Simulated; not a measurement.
# What other settings do to the phonons of BiN (model cell, started as zinc blende), part 2 of 2

Aim: a phonon run on BiN (model cell, started as zinc blende) at the usual settings, then tests of other inputs against it.

DFT PBEsol, scalar-relativistic, plane waves, PAW.

So far, highest frequency on the path or at a solved wavevector (cm⁻¹): step 3 (response at finite wavevector) 310.

The structure was built from a prototype and need not be the compound's stable phase.

### Step 4. Test: a typed displacement of 0.3 Å

The change under test: a typed displacement of 0.3 Å. A short step drowns in force noise and a long one picks up anharmonic terms. Against the base run the input also has finite displacements, to which this key belongs, in place of linear response, in the unit cell and a cap on SCF iterations.

Contents of input.yaml:

```yaml
crystal:
  lattice:
    - [0.0, 2.7401716009, 2.7401716009]
    - [2.7401716009, 0.0, 2.7401716009]
    - [2.7401716009, 2.7401716009, 0.0]
  atoms:
    - { symbol: Bi, position: [0.0, 0.0, 0.0] }
    - { symbol: "N", position: [0.25, 0.25, 0.25] }
kpoints:
  mp_grid: { grid: [16, 16, 16] }
hamiltonian:
  xc: pbesol
scf:
  occupations: { method: methfessel_paxton, width: 0.2 }
  max_iter: 100
output:
  eigenvalues: true
phonons:
  method: fd
  supercell: [1, 1, 1]
  amplitude: 0.3
```

The run is started by

```console
dft run input.yaml --threads 4 --pin off --max-ram 7168MiB --backend cpu --events-out ev --progress --plain --runs-dir out
```

Numbers of over 12 decimals in the logs are rounded to 6 here.

Log:

```text
[...]
Crystal: 2 atoms, lattice volume = 41.149 Å³
Basis set: ecut = 420 eV, 821 PW (Γ), exchange–correlation on 54×54×54 points (8 copies of the dense FFT grid, shifted against one another)
Bands: 14, of which v1, the nominal top of the filled ones, is band 10 counted from 1 (9 counted from 0)
Symmetry: 24 space group operations
k-points: 145 of 4096 (time reversal used)
[...]
SCF iter   1: F=—  HF=-12618.913947 eV  |F-HF|=—  |Δ(HF+E_count)|=         —  Δρ=1.81e-2  dr2=1.86e-1  ethr=1.77e-3  ⟨swp⟩=5.0  Hψ=9508  notcnv=0
[...]
SCF iter   8: F=-12618.881265 eV  HF=-12618.881265 eV  |F-HF|=4.44e-10  |Δ(HF+E_count)|=   1.74e-9  S|Δr|=    0.00e0  Δρ=1.17e-6  dr2=6.30e-10  ethr=5.00e-12  ⟨swp⟩=5.4  Hψ=8345  notcnv=0
SCF 1 converged in 8 iterations: F = -12618.881265 eV  dr2 = 6.30e-10
[...]
Symmetry: 4 space group operations
k-points: 621 of 4096 (time reversal used)
[...]
SCF iter   9: F=-12618.671607 eV  HF=-12618.671607 eV  |F-HF|=2.18e-11  |Δ(HF+E_count)|=  1.20e-10  S|Δr|=    0.00e0  Δρ=3.27e-7  dr2=5.69e-11  ethr=1.00e-12  ⟨swp⟩=5.0  Hψ=32955  notcnv=0
SCF 2 converged in 9 iterations: F = -12618.671607 eV  dr2 = 5.69e-11
[...]
SCF iter  10: F=-12618.671607 eV  HF=-12618.671607 eV  |F-HF|=7.28e-12  |Δ(HF+E_count)|=  5.82e-11  S|Δr|=    0.00e0  Δρ=1.61e-7  dr2=1.16e-11  ethr=1.00e-12  ⟨swp⟩=4.7  Hψ=28720  notcnv=0
SCF 3 converged in 10 iterations: F = -12618.671607 eV  dr2 = 1.16e-11
the harmonic batch is solved at displacements of 0.0375 Å and a dr2 threshold of 1.0e-9 eV too, to whose constants those of the typed 0.3 Å and 1.0e-9 eV are held (scf.occupations.method, Limitations)
SCF iter   1: F=—  HF=-12618.913947 eV  |F-HF|=—  |Δ(HF+E_count)|=         —  Δρ=1.81e-2  dr2=1.86e-1  ethr=1.77e-3  ⟨swp⟩=5.0  Hψ=9508  notcnv=0
[...]
SCF iter   8: F=-12618.881265 eV  HF=-12618.881265 eV  |F-HF|=4.44e-10  |Δ(HF+E_count)|=   1.74e-9  S|Δr|=    0.00e0  Δρ=1.17e-6  dr2=6.30e-10  ethr=5.00e-12  ⟨swp⟩=5.4  Hψ=8345  notcnv=0
SCF 4 converged in 8 iterations: F = -12618.881265 eV  dr2 = 6.30e-10
[...]
SCF iter   8: F=-12618.877980 eV  HF=-12618.877980 eV  |F-HF|=9.09e-12  |Δ(HF+E_count)|=  6.42e-10  S|Δr|=    0.00e0  Δρ=3.79e-7  dr2=5.34e-11  ethr=1.00e-12  ⟨swp⟩=3.7  Hψ=35840  notcnv=0
SCF 5 converged in 8 iterations: F = -12618.877980 eV  dr2 = 5.34e-11
[...]
SCF iter   8: F=-12618.877980 eV  HF=-12618.877980 eV  |F-HF|=4.73e-11  |Δ(HF+E_count)|=  8.44e-10  S|Δr|=    0.00e0  Δρ=4.31e-7  dr2=9.57e-11  ethr=1.00e-12  ⟨swp⟩=5.1  Hψ=33207  notcnv=0
SCF 6 converged in 8 iterations: F = -12618.877980 eV  dr2 = 9.57e-11
the harmonic batch's force constants are those of the typed 0.3 Å and are borne out by those of 0.0375 Å (scf.occupations.method, Limitations); of what is allowed (1 % of a squared frequency or a pattern's product, and what the solves leave) the two part by 0.37
SCF converged after 8 iterations
[...]
Free energy (F): -12618.881265 eV
[...]
Internal energy: -12618.880265 eV  (E = F + TS)
E sigma→0 (E₀):  -12618.881015 eV
Entropy (-TS):   -0.000999 eV (-0.500 meV/atom)
Fermi energy:    9.981257 eV
[...]
--- Band table (eV; the first three rows and the last of 145) ---
  k-point 0: bands = [... 6 lower, 2.9452, 7.8293, 7.8293, 7.8293, 13.0047, 13.0047, 13.0047, 16.2383]
  k-point 1: bands = [... 6 lower, 2.8401, 7.7891, 7.7891, 7.8242, 12.7679, 13.0553, 13.0553, 16.6457]
  k-point 2: bands = [... 6 lower, 2.5381, 7.6795, 7.6795, 7.7854, 12.3700, 13.1891, 13.1891, 17.4576]
  k-point 144: bands = [... 6 lower, -0.8705, 5.0451, 5.2476, 10.3284, 11.9228, 12.3407, 15.3723, 16.8137]
--- Phonons: 2 displaced members + reference (amplitude 0.3 Å, Σ member SCF iterations 19) ---
  symmetry images taken by strict's conditions (phonons.symmetry_images: auto; settled by no image being taken that strict refuses)
  ASR residual: 4.487e-6 → 0.000e0 eV/Å²; symmetrization residual: 4.879e-6 eV/Å²
  largest component of a force at the reference: 1.5e-15 eV/Å
  ASR residual per site (eV/Å²): 4.49e-6 2.01e-6
  Γ frequencies (cm⁻¹): 0.00 0.00 0.00 311.70 311.70 311.70
[...]
zero-point energy: 0.068910 eV/cell   skipped modes (ω ≤ 0): 3   left out of the sums: 7.29e-5 of the cell's modes: C_V's classical limit lies that fraction below 3 k_B per atom; for a crystal, a wire or a layer, F and S can be off by more, and a phonons.interpolated_qmesh denser along its periods is the remedy for the sampling
```

It took 42 s on 4 threads of Arm Neoverse V1, shared host; peak memory 0.71 GiB.

The run finished. A setting was moved off its sound value on purpose, so it serves as a test and not as the result.

The fault put into the input: a displacement far too long.

### Step 5. Test: a typed displacement of 0.0005 Å

The change under test: a typed displacement of 0.0005 Å. A short step drowns in force noise and a long one picks up anharmonic terms. Against the base run the input also has finite displacements, to which this key belongs, in place of linear response, in a 2×2×2 supercell.

input.yaml, the sections that differ from step 4:

```yaml
scf:
  occupations: { method: methfessel_paxton, width: 0.2 }
phonons:
  method: fd
  supercell: [2, 2, 2]
  temperatures: { t_max: 1000, t_step: 50 }
  qpath:
    path:
      - [[0.0, 0.0, 0.0], [-0.5, -0.5, 0.0], [-0.375, -0.375, 0.25]]
      - [[-0.375, 0.0, 0.375], [0.0, 0.0, 0.0], [0.0, 0.0, 0.5], [-0.5, -0.25, 0.25], [-0.5, -0.5, 0.0]]
    npoints: 10
  amplitude: 0.0005
# crystal, kpoints, hamiltonian, output: as in step 4
```

Log:

```text
[...]
Crystal: 16 atoms, lattice volume = 329.195 Å³
Basis set: ecut = 420 eV, 6375 PW (Γ), exchange–correlation on 108×108×108 points (8 copies of the dense FFT grid, shifted against one another)
Bands: 95, of which v1, the nominal top of the filled ones, is band 80 counted from 1 (79 counted from 0)
Symmetry: 192 space group operations
k-points: 29 of 512 (time reversal used)
[...]
SCF iter   1: F=—  HF=-100951.050116 eV  |F-HF|=—  |Δ(HF+E_count)|=         —  Δρ=6.64e-9  dr2=1.41e-13  ethr=1.00e-12  ⟨swp⟩=3.0  Hψ=7108  notcnv=0
[...]
SCF iter   2: F=-100951.050116 eV  HF=-100951.050116 eV  |F-HF|=2.91e-11  |Δ(HF+E_count)|=  1.46e-11  S|Δr|=    0.00e0  Δρ=1.31e-9  dr2=5.48e-15  ethr=1.00e-12  ⟨swp⟩=4.0  Hψ=8383  notcnv=0
SCF 1 converged in 2 iterations: F = -100951.050116 eV  dr2 = 5.48e-15
[...]
Crystal: 2 atoms, lattice volume = 41.149 Å³
Basis set: ecut = 420 eV, 821 PW (Γ), exchange–correlation on 54×54×54 points (8 copies of the dense FFT grid, shifted against one another)
Bands: 14, of which v1, the nominal top of the filled ones, is band 10 counted from 1 (9 counted from 0)
Symmetry: 24 space group operations
k-points: 145 of 4096 (time reversal used)
[...]
SCF iter   3: F=-12618.881265 eV  HF=-12618.881265 eV  |F-HF|=4.44e-10  |Δ(HF+E_count)|=  4.77e-10  S|Δr|=    0.00e0  Δρ=1.53e-6  dr2=5.23e-10  ethr=1.02e-11  ⟨swp⟩=1.0  Hψ=4758  notcnv=0
SCF 2 converged in 3 iterations: F = -12618.881265 eV  dr2 = 5.23e-10
[...]
Symmetry: 4 space group operations
k-points: 95 of 512 (time reversal used)
[...]
SCF iter   7: F=-100951.050115 eV  HF=-100951.050115 eV  |F-HF|=4.37e-11  |Δ(HF+E_count)|=  2.91e-11  S|Δr|=    0.00e0  Δρ=5.96e-9  dr2=1.22e-13  ethr=1.00e-12  ⟨swp⟩=5.7  Hψ=35762  notcnv=0
SCF 3 converged in 7 iterations: F = -100951.050115 eV  dr2 = 1.22e-13
[...]
SCF iter   7: F=-100951.050116 eV  HF=-100951.050116 eV  |F-HF|=2.91e-11  |Δ(HF+E_count)|=  1.46e-11  S|Δr|=    0.00e0  Δρ=6.81e-9  dr2=1.38e-13  ethr=1.00e-12  ⟨swp⟩=5.2  Hψ=35600  notcnv=0
SCF 4 converged in 7 iterations: F = -100951.050116 eV  dr2 = 1.38e-13
SCF converged after 2 iterations
[...]
Free energy (F): -100951.050116 eV
[...]
Internal energy: -100951.042122 eV  (E = F + TS)
E sigma→0 (E₀):  -100951.048118 eV
Entropy (-TS):   -0.007994 eV (-0.500 meV/atom)
Fermi energy:    9.981249 eV
[...]
--- Band table (eV; the first three rows and the last of 29) ---
  k-point 0: bands = [... 76 lower, 7.8293, 9.0684, 9.0684, 9.0684, 9.6231, 9.6231, 9.6231, 12.9054, ... 11 higher]
  k-point 1: bands = [... 76 lower, 7.8242, 9.2071, 9.2071, 9.2071, 9.6932, 9.6932, 9.6932, 12.7679, ... 11 higher]
  k-point 2: bands = [... 76 lower, 8.3452, 9.3937, 9.3937, 9.3937, 10.0206, 10.0206, 10.0206, 12.3700, ... 11 higher]
  k-point 28: bands = [... 76 lower, 9.7579, 9.7579, 9.7579, 9.7579, 11.2056, 11.2056, 11.2056, 11.2056, ... 11 higher]
[...]
ASR residual: 2.327e-4 → 0.000e0 eV/Å²; symmetrization residual: 3.773e-5 eV/Å²
  largest component of a force at the reference: 3.7e-16 eV/Å
  ASR residual per site (eV/Å²): 2.27e-4 2.33e-4
  Γ frequencies (cm⁻¹): 0.00 0.00 0.00 309.70 309.70 309.70
[...]
```

Wall time 2.8 min (4 threads); peak memory 2.5 GiB.

Numbers from this step:

```
atoms in the supercell                                  : 16
sum-rule residual before enforcement                    : 2.33e-4 eV/Å²
highest frequency on the path or at a solved wavevector : 319 cm⁻¹
```

Patterns of degenerate modes are one choice out of their space. The modes at Γ (shares of kinetic energy by element, %):

| mode | frequency (cm⁻¹) | symmetry | Bi % | N % |
| --- | --- | --- | --- | --- |
| 1 | 0.0 | acoustic | 94 | 6 |
| 2 | 0.0 | acoustic | 94 | 6 |
| 3 | 0.0 | acoustic | 94 | 6 |
| 4 | 309.7 | T2 | 6 | 94 |
| 5 | 309.7 | T2 | 6 | 94 |
| 6 | 309.7 | T2 | 6 | 94 |

With finite displacements and a typed displacement of 0.0005 Å in place of linear response, the modes at Γ move by less than 0.1 cm⁻¹.

### Step 6. Test: coarser exchange-correlation grid

The change under test: coarser exchange-correlation grid. A coarse grid for exchange and correlation breaks translation symmetry slightly, which shows in the acoustic modes. Against the base run the input also has a 2×2×2 q mesh.

Changes to input.yaml since step 5:

```diff
@@ -17,4 +17,4 @@
 phonons:
-  method: fd
-  supercell: [2, 2, 2]
+  method: dfpt
+  qmesh: [2, 2, 2]
   temperatures: { t_max: 1000, t_step: 50 }
@@ -25,2 +25,3 @@
     npoints: 10
-  amplitude: 0.0005
+basis:
+  xc_grid: 1
```

Log:

```text
[...]
Crystal: 2 atoms, lattice volume = 41.149 Å³
Basis set: ecut = 420 eV, 821 PW (Γ)
Bands: 14, of which v1, the nominal top of the filled ones, is band 10 counted from 1 (9 counted from 0)
Symmetry: 24 space group operations
k-points: 145 of 4096 (time reversal used)
[...]
SCF iter   1: F=—  HF=-12618.913955 eV  |F-HF|=—  |Δ(HF+E_count)|=         —  Δρ=1.81e-2  dr2=1.86e-1  ethr=1.77e-3  ⟨swp⟩=5.0  Hψ=9508  notcnv=0
[...]
SCF iter   9: F=-12618.881253 eV  HF=-12618.881253 eV  |F-HF|=5.46e-12  |Δ(HF+E_count)|=  7.09e-11  S|Δr|=    0.00e0  Δρ=1.35e-7  dr2=8.69e-12  ethr=1.00e-12  ⟨swp⟩=5.0  Hψ=10954  notcnv=0
SCF 1 converged in 9 iterations: F = -12618.881253 eV  dr2 = 8.69e-12
[...]
SCF iter   7: F=-12618.881253 eV  HF=-12618.881253 eV  |F-HF|=5.46e-12  |Δ(HF+E_count)|=  7.28e-12  S|Δr|=    0.00e0  Δρ=6.05e-8  dr2=8.20e-13  ethr=1.00e-12  ⟨swp⟩=3.0  Hψ=4274  notcnv=0
SCF 2 converged in 7 iterations: F = -12618.881253 eV  dr2 = 8.20e-13
[...]
SCF converged after 9 iterations
[...]
Free energy (F): -12618.881253 eV
[...]
Internal energy: -12618.880253 eV  (E = F + TS)
E sigma→0 (E₀):  -12618.881003 eV
Entropy (-TS):   -0.000999 eV (-0.500 meV/atom)
Fermi energy:    9.981248 eV
[...]
--- Band table (eV; the first three rows and the last of 145) ---
  k-point 0: bands = [... 6 lower, 2.9452, 7.8293, 7.8293, 7.8293, 13.0047, 13.0047, 13.0047, 16.2383]
  k-point 1: bands = [... 6 lower, 2.8401, 7.7891, 7.7891, 7.8242, 12.7679, 13.0553, 13.0553, 16.6457]
  k-point 2: bands = [... 6 lower, 2.5381, 7.6794, 7.6794, 7.7854, 12.3700, 13.1891, 13.1891, 17.4576]
  k-point 144: bands = [... 6 lower, -0.8705, 5.0451, 5.2476, 10.3284, 11.9228, 12.3407, 15.3723, 16.8137]
[...]
ASR residual: 4.769e-4 → 0.000e0 eV/Å²; symmetrization residual: 1.719e-4 eV/Å²
  ASR residual per site (eV/Å²): 4.42e-5 4.77e-4
  Γ frequencies (cm⁻¹): 0.00 0.00 0.00 309.70 309.70 309.70
--- Phonons (arbitrary-q DFPT): 3 irreducible q on the 2×2×2 mesh ---
[...]
interpolated dispersion: 62 rows × 6 modes
[...]
```

Elapsed: 84 s, on 4 threads; peak memory 1.8 GiB; 5.4 min of CPU time.

Numbers from this step:

```yaml
sum_rule_residual_before_enforcement: 4.77e-4 eV/Å²
```

Frequencies (cm⁻¹) solved at each irreducible wavevector; negative means imaginary. Frequencies by wavevector, by row:

| q in reciprocal lattice units | star | mode 1 | mode 2 | mode 3 | mode 4 | mode 5 | mode 6 |
| --- | --- | --- | --- | --- | --- | --- | --- |
| 0 0 0 | 1 | 0 | 0 | 0 | 309.7 | 309.7 | 309.7 |
| 0 0 -0.5 | 4 | 33 | 33 | 123.5 | 289 | 289 | 301.5 |
| 0 -0.5 -0.5 | 3 | -107 | -107 | 108.9 | 111 | 111 | 272.9 |

Patterns of degenerate modes are one choice out of their space. Modes at Γ, with each element's share of the kinetic energy:

| mode | frequency (cm⁻¹) | symmetry | Bi % | N % |
| --- | --- | --- | --- | --- |
| 1 | 0.0 | acoustic | 94 | 6 |
| 2 | 0.0 | acoustic | 94 | 6 |
| 3 | 0.0 | acoustic | 94 | 6 |
| 4 | 309.7 | T2 | 6 | 94 |
| 5 | 309.7 | T2 | 6 | 94 |
| 6 | 309.7 | T2 | 6 | 94 |

With coarser exchange-correlation grid the modes at Γ move by less than 0.1 cm⁻¹.

### Step 7. Outcome

```yaml
highest_optical_mode_at_the_zone_centre_no_lo_to_term_base: 310 cm⁻¹
lowest_optical_zone_centre_mode_base: 310 cm⁻¹
highest_optical_mode_at_the_zone_centre_no_lo_to_term_a_typed_displacement_of_0p0005_a: 310 cm⁻¹
lowest_optical_zone_centre_mode_a_typed_displacement_of_0p0005_a: 310 cm⁻¹
highest_optical_mode_at_the_zone_centre_no_lo_to_term_coarser_exchange_correlation_grid: 310 cm⁻¹
lowest_optical_zone_centre_mode_coarser_exchange_correlation_grid: 310 cm⁻¹
```

**Reading.** Of the tests that ran, the largest move (2.0 cm⁻¹) comes with a typed displacement of 0.3 Å. With finite displacements and a typed displacement of 0.3 Å in place of linear response, the modes at Γ move by up to 2.0 cm⁻¹, and the result is not to be trusted. With finite displacements and a typed displacement of 0.0005 Å in place of linear response, the modes at Γ move by less than 0.1 cm⁻¹. With coarser exchange-correlation grid the modes at Γ move by less than 0.1 cm⁻¹. The base run itself has imaginary modes: it ran to its end, but the structure is not a minimum. With no gap, or one that is small against the smearing, the frequencies hang on the k mesh and the smearing, most of all near Kohn anomalies. Spin-orbit coupling is left out, which can matter for the heavy elements here. A phonon run warned that its eigensolver left some bands unconverged in a pass. The starting cell was built on a prototype and not taken from a measurement, so the phase need not exist. These are harmonic frequencies at zero temperature: anharmonic shifts, linewidths and thermal expansion are left out.

[Logs are printed without paths, hosts, clocks, repeated set-up lines and the standing remarks that a program may print on its own settings, such as how far it seeks lower states.]

[Hosts, paths, dates, database ids (printed as entryN), source tags and the programs' standing remarks are cut or masked in the printed files.]
